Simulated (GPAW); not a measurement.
# Collinear magnetic orders of Fe4 on Au4 001 with GPAW

Does Fe4 on Au4 001 prefer parallel or opposed moments, or none?

Program: GPAW 26.7.0. Level of theory: PBE; plane waves with GPAW's PAW setups, scalar-relativistic. Results are calculated unless marked as measured.

**1. The starting structure**

The cell holds 8 atoms: 4 Au and 4 Fe. Its edges and angles: a = 2.884 Å, b = 2.884 Å, c = 24.106 Å, α = 90.0°, β = 90.0°, γ = 90.0°. ideal sites on the substrate's mesh, layer spacings from atomic volumes, unrelaxed, 12 A of vacuum. Vacuum lies along c.

As a file:

```cif
data_structure
_symmetry_space_group_name_H-M 'P 1'
_symmetry_Int_Tables_number 1
_cell_length_a 2.8836
_cell_length_b 2.8836
_cell_length_c 24.1058
_cell_angle_alpha 90.000
_cell_angle_beta 90.000
_cell_angle_gamma 90.000
_cell_volume 200.44
loop_
_atom_site_label
_atom_site_type_symbol
_atom_site_fract_x
_atom_site_fract_y
_atom_site_fract_z
_atom_site_occupancy
Au1 Au 0.00000 0.00000 0.24890 1
Au2 Au 0.50000 0.50000 0.33352 1
Au3 Au 0.00000 0.00000 0.41813 1
Au4 Au 0.50000 0.50000 0.50274 1
Fe5 Fe 0.00000 0.00000 0.57449 1
Fe6 Fe 0.50000 0.50000 0.63336 1
Fe7 Fe 0.00000 0.00000 0.69223 1
Fe8 Fe 0.50000 0.50000 0.75110 1
```

**2. Order 1, typed as ferro ++++**

Parallel moments need no larger cell; this start tests for a ferromagnetic state only.

File order1.py:

```python
import json
import numpy as np
from ase import Atoms
from ase.parallel import paropen, parprint
from gpaw import GPAW

atoms = Atoms(['Au', 'Au', 'Au', 'Au', 'Fe', 'Fe', 'Fe', 'Fe'],
    cell=[[2.883581, 0.0, 0.0],
         [0.0, 2.883581, 0.0],
         [0.0, 0.0, 24.105772]],
    scaled_positions=[[0.0, 0.0, 0.248903],
         [0.5, 0.5, 0.333517],
         [0.0, 0.0, 0.41813],
         [0.5, 0.5, 0.502744],
         [0.0, 0.0, 0.574486],
         [0.5, 0.5, 0.633356],
         [0.0, 0.0, 0.692227],
         [0.5, 0.5, 0.751097]],
    pbc=True,
    magmoms=[0.0, 0.0, 0.0, 0.0, 2.6, 2.6, 2.6, 2.6])
atoms.calc = GPAW(mode={'name': 'pw', 'ecut': 450},
    xc='PBE',
    kpts={'size': (18, 18, 1), 'gamma': True},
    occupations={'name': 'fermi-dirac', 'width': 0.05},
    convergence={'density': 1e-05, 'energy': 1e-05},
    maxiter=200,
    mixer={'name': 'pulay', 'beta': 0.03, 'nmaxold': 8, 'weight': 100},
    symmetry={'tolerance': 1e-4},
    txt='order1.txt')
e = atoms.get_potential_energy(force_consistent=True)
res = {'free_energy': e, 'energy_sigma0': atoms.get_potential_energy(), 'fermi_energy': atoms.calc.get_fermi_level()}
res['moments'] = atoms.get_magnetic_moments().tolist()
res['total'] = atoms.get_magnetic_moment()
parprint('site moments (muB):', np.round(res['moments'], 3))
parprint(f"total moment: {res['total']:.3f} muB")
parprint(f'free energy: {e:.6f} eV')
atoms.calc.write('order1.gpw')
with paropen('results.json', 'w') as f:
    json.dump(res, f)
```

Started as:

```console
> OMP_NUM_THREADS=1 mpirun -n 4 gpaw python order1.py > order1.log
```

Numbers of over 12 decimals in the logs are rounded to 6 here.

The log of the run:

```text
site moments (muB): [0.004 0.005 0.003 0.078 2.726 2.53  2.472 2.96 ]
total moment: 10.951 muB
free energy: -46.422836 eV

--- order1.txt ---
Input parameters:
  mode=PW(ecut=450),
  convergence={'density': 1e-05, 'energy': 1e-05},
  kpts=MonkhorstPack(size=(18, 18, 1), gamma=True),
  maxiter=200,
  mixer=Pulay(name='pulay', nmaxold=8, beta=0.03, weight=100, sigma=0.015, g_ss=None),
  occupations=Occupations(name='fermi-dirac', width=0.05),
  symmetry=Symmetry(tolerance=0.0001),
  xc=XC(name='PBE')

Diagonalizing LCAO Hamiltonian
Converting LCAO to pw mode
   .------.
  /|      |
 * |      |
 | |      |
 | |      |
 | |      |
 | |      |
 | |      |
 | | Fe   |
 | |      |
 | |      |
 Fe|      |
 | | Fe   |
 | |      |
 | |      |
 Fe|      |
 | | Au   |
 | |      |
 | |      |
 Au|      |
 | |      |
 | | Au   |
 | |      |
 | |      |
 | |      |
 Au|      |
 | |      |
 | |      |
 | |      |
 | |      |
 | .------.
 |/      /
 *------*

Atoms  # Å, Bohr magnetons
|   | symbol |        x |        y |         z |    initial magnetic moments |
|---|--------|----------|----------|-----------|-----------------------------|
| 0 |     Au | 0.000000 | 0.000000 |  5.999999 | ( 0.0000,  0.0000,  0.0000) |
| 1 |     Au | 1.441790 | 1.441790 |  8.039685 | ( 0.0000,  0.0000,  0.0000) |
| 2 |     Au | 0.000000 | 0.000000 | 10.079346 | ( 0.0000,  0.0000,  0.0000) |
| 3 |     Au | 1.441790 | 1.441790 | 12.119032 | ( 0.0000,  0.0000,  0.0000) |
| 4 |     Fe | 0.000000 | 0.000000 | 13.848429 | ( 0.0000,  0.0000,  2.6000) |
| 5 |     Fe | 1.441790 | 1.441790 | 15.267535 | ( 0.0000,  0.0000,  2.6000) |
| 6 |     Fe | 0.000000 | 0.000000 | 16.686666 | ( 0.0000,  0.0000,  2.6000) |
| 7 |     Fe | 1.441790 | 1.441790 | 18.105773 | ( 0.0000,  0.0000,  2.6000) |

Unit cell  # Å
| periodic |        x |        y |         z |   lengths |    angles |
|----------|----------|----------|-----------|-----------|-----------|
|      yes | 2.883581 | 0.000000 |  0.000000 |  2.883581 | 90.000000 |
|      yes | 0.000000 | 2.883581 |  0.000000 |  2.883581 | 90.000000 |
|      yes | 0.000000 | 0.000000 | 24.105772 | 24.105772 | 90.000000 |

Number of symmetries: 8

BZ-sampling:
  Number of BZ points: 324
  Number of IBZ points: 55

  Monkhorst-Pack size: [18, 18, 1]
  Monkhorst-Pack shift: [0.027778, 0.027778, 0.0]

K-points  # in reciprocal-cell coordinates
|     |                                coordinates |     weight |
|-----|--------------------------------------------|------------|
|   0 | ( -0.00000000,  -0.00000000,   0.00000000) | 0.00308642 |
|   1 | (  0.05555556,  -0.00000000,   0.00000000) | 0.01234568 |
|   2 | (  0.05555556,   0.05555556,   0.00000000) | 0.01234568 |
|   3 | (  0.11111111,  -0.00000000,   0.00000000) | 0.01234568 |
|   4 | (  0.11111111,   0.05555556,   0.00000000) | 0.02469136 |
|   5 | (  0.11111111,   0.11111111,   0.00000000) | 0.01234568 |
|   6 | (  0.16666667,  -0.00000000,   0.00000000) | 0.01234568 |
|   7 | (  0.16666667,   0.05555556,   0.00000000) | 0.02469136 |
|   8 | (  0.16666667,   0.11111111,   0.00000000) | 0.02469136 |
|   9 | (  0.16666667,   0.16666667,   0.00000000) | 0.01234568 |
| ... |                                            |            |
|  54 | (  0.50000000,   0.50000000,   0.00000000) | 0.00308642 |

Plane wave coefficients: 4379
Cutoff: 450.000000 eV

Spin-components: 2 (collinear spins)
Bands:           56
Projectors:      48
Spin-degeneracy: 1
Datatype:        complex128

Parallelization:
  kpt:    4
  domain: 1
  band:   1

Density:
  Valence electrons: 76.0
  Components: 2
  Grid points: [ 15  15 120]
  Charge: 0.0  # |e|

Potential:
  Grid points: [ 15  15 120]

species:
  Au:
    name:    Gold
    Z:       79.0
    valence: 11
    core:    68
    charge:  0.0  # [|e|]
    compensation charges:
      type: gauss
      rc: 0.42  # [Å]
      lmax: 2
    cutoffs:
      filter: 2.33  # [Å]
      core: 2.81  # [Å]
    projectors
    | kind |    occ | energy [eV] | rcut [Å] |
    |------|--------|-------------|----------|
    |   6s |  1.000 |      -5.728 |    1.323 |
    |   6p |  0.000 |      -0.775 |    1.323 |
    |   5d | 10.000 |      -6.891 |    1.323 |
    |    s |        |      21.484 |    1.323 |
    |    p |        |      26.436 |    1.323 |
    |    d |        |      20.321 |    1.323 |

    Using partial waves for Au as LCAO basis

  Fe:
    name:    Iron
    Z:       26.0
    valence: 8
    core:    18
    charge:  0.0  # [|e|]
    compensation charges:
      type: gauss
      rc: 0.33  # [Å]
      lmax: 2
    cutoffs:
      filter: 2.06  # [Å]
      core: 2.67  # [Å]
    projectors
    | kind |    occ | energy [eV] | rcut [Å] |
    |------|--------|-------------|----------|
    |   4s |  2.000 |      -5.291 |    1.164 |
    |   4p |  0.000 |      -1.326 |    1.058 |
    |   3d |  6.000 |      -7.505 |    1.058 |
    |    s |        |      21.920 |    1.164 |
    |    p |        |      25.885 |    1.058 |
    |    d |        |      19.706 |    1.058 |

    Using partial waves for Fe as LCAO basis

Reference energy: -2204870.902837  # eV

eigensolver:
  PPCG
  Converge bands: occupied
  niter=2

density mixing:
  Pulay-Mixer
  Linear mixing parameters: 0.03
  Old densities: 8
  Fourier metric: weight=100, sigma=0.015

occupation numbers:
  Fermi-Dirac:
    width: 0.0500  # eV

poisson solver:
  ecut: 3600.000000  # eV

xc functional:
  name: PBE with 2 nearest neighbor stencil

convergence criteria:
- Maximum integral of absolute [dens]ity change: 1e-05 electrons / valence electron
- Maximum [total energy] change in last 3 cyles: 1e-05 eV / valence electron
- Maximum integral of absolute [eigenst]ate change: 4e-08 eV^2 / valence electron
maximum number of iterations: 200

SCF iterations
|iter     |      energy | eigst |  dens |  magmom |
|---------|-------------|-------|-------|---------|
|iter:   1|       0s |  -99.283730 | +0.21 |       | +10.4098|
|iter:   2|      11s | -345.590353 | +1.90 | -0.29 | +10.1227|
|iter:   3|      22s |  -55.319513 | +0.98 | -0.15 | +10.0377|
|iter:   4|      33s |  -49.176707 | +0.33 | -0.78 | +10.0332|
|iter:   5|      45s |  -47.607020 | -1.15 | -0.99 | +10.0499|
|iter:   6|      56s |  -46.932683 | -2.02 | -1.07 | +10.0744|
|iter:   7|      67s |  -46.489763 | -1.88 | -1.12 | +10.1099|
|iter:   8|      79s |  -46.190465 | -1.73 | -1.20 | +10.1362|
|iter:   9|      90s |  -46.180490 | -2.88 | -1.35 | +10.1441|
|iter:  10|     101s |  -46.151819 | -2.59 | -1.37 | +10.1804|
[... 34 iterations left out ...]
|iter:  45|     458s |  -46.396085c| -8.27c| -4.57 | +10.9505|
|iter:  46|     463s |  -46.396085c| -8.78c| -4.62 | +10.9504|
|iter:  47|     468s |  -46.396085c| -8.83c| -4.65 | +10.9504|
|iter:  48|     474s |  -46.396085c| -8.95c| -4.70 | +10.9504|
|iter:  49|     479s |  -46.396086c| -8.62c| -4.73 | +10.9506|
|iter:  50|     484s |  -46.396086c| -9.05c| -4.76 | +10.9506|
|iter:  51|     490s |  -46.396086c| -9.25c| -4.79 | +10.9506|
|iter:  52|     495s |  -46.396086c| -9.24c| -4.86 | +10.9506|
|iter:  53|     501s |  -46.396087c| -8.54c| -4.93 | +10.9508|
|iter:  54|     506s |  -46.396087c| -8.88c| -5.18c| +10.9509|

Converged in 54 steps
Energy contributions relative to reference atoms: (reference = -2204870.902837)

Energy contributions:
  Kinetic:          14.198196
  Coulomb:         -13.220121
  Zero:              1.102189
  External:          0.000000
  Xc:              -48.449604
  Entropy:          -0.053497
  Spinorbit:         0.000000
  ----------------------------
  Free energy:     -46.422836
  Extrapolated:    -46.396087

dipole moment: (-33.766990, -33.766990, 0.147007)  # |e|*Ang

Total magnetic moment: (0.000000, 0.000000, 10.950865)

Local magnetic moments
|        x |        y |        z |
|----------|----------|----------|
| 0.000000 | 0.000000 | 0.004222 |  # Au   0
| 0.000000 | 0.000000 | 0.004856 |  # Au   1
| 0.000000 | 0.000000 | 0.003419 |  # Au   2
| 0.000000 | 0.000000 | 0.077691 |  # Au   3
| 0.000000 | 0.000000 | 2.725896 |  # Fe   4
| 0.000000 | 0.000000 | 2.530069 |  # Fe   5
| 0.000000 | 0.000000 | 2.472005 |  # Fe   6
| 0.000000 | 0.000000 | 2.959889 |  # Fe   7

Fermi level: 3.925
Eigenvalues  # (at kpt = [-0.000, -0.000, 0.000])
| band index |      eig [eV] | occ [0-1] |      eig [eV] | occ [0-1] |
|------------|---------------|-----------|---------------|-----------|
|          0 |        -5.724 |     1.000 |        -5.684 |     1.000 |
|        ... |               |           |               |           |
|         31 |         1.567 |     1.000 |         3.886 |     0.684 |
|         32 |         1.894 |     1.000 |         3.930 |     0.471 |
|         33 |         1.971 |     1.000 |         3.930 |     0.471 |
|         34 |         1.971 |     1.000 |         3.959 |     0.333 |
|         35 |         1.973 |     1.000 |         3.966 |     0.304 |
|         36 |         2.026 |     1.000 |         4.219 |     0.003 |
|         37 |         2.237 |     1.000 |         4.513 |     0.000 |
|         38 |         2.237 |     1.000 |         4.687 |     0.000 |
|         39 |         2.291 |     1.000 |         4.687 |     0.000 |
|         40 |         2.445 |     1.000 |         5.173 |     0.000 |
|         41 |         2.718 |     1.000 |         5.209 |     0.000 |
|         42 |         3.162 |     1.000 |         5.360 |     0.000 |
|         43 |         3.236 |     1.000 |         5.770 |     0.000 |
|         44 |         3.236 |     1.000 |         5.770 |     0.000 |
|         45 |         3.480 |     1.000 |         5.911 |     0.000 |
|         46 |         4.457 |     0.000 |         6.096 |     0.000 |
|        ... |               |           |               |           |
|         55 |        14.435 |     0.000 |        14.594 |     0.000 |

No gap
No difference between direct/indirect transitions
```

Wall time 8.7 min (4 MPI ranks of Arm Neoverse V1, shared host); peak memory 1.3 GiB; 35 min of CPU time.

Spin moment in the augmentation sphere by atom:

```csv
atom,spin moment in the augmentation sphere (μB)
Au1,0.00
Au2,0.00
Au3,0.00
Au4,0.08
Fe5,2.73
Fe6,2.53
Fe7,2.47
Fe8,2.96
```

This step gave:

* magnetization: 10.95 μB
* final state: ferromagnetic

After 54 cycles the largest moment stands at 2.96 μB.

(Continued in part 2 of 2.)

[Logs and program files are shortened in this print: banners, set-up blocks, solver, clock and traceback lines can be left out without a mark of their own.]

[Logs are printed without paths, hosts, clocks, repeated set-up lines and the standing remarks that a program may print on its own settings, such as how far it seeks lower states.]

[Hosts, paths, dates, database ids (printed as entryN), source tags and the programs' standing remarks are cut or masked in the printed files.]

[Where a cell is said to come from a database of computed structures, the database is the Materials Project.]
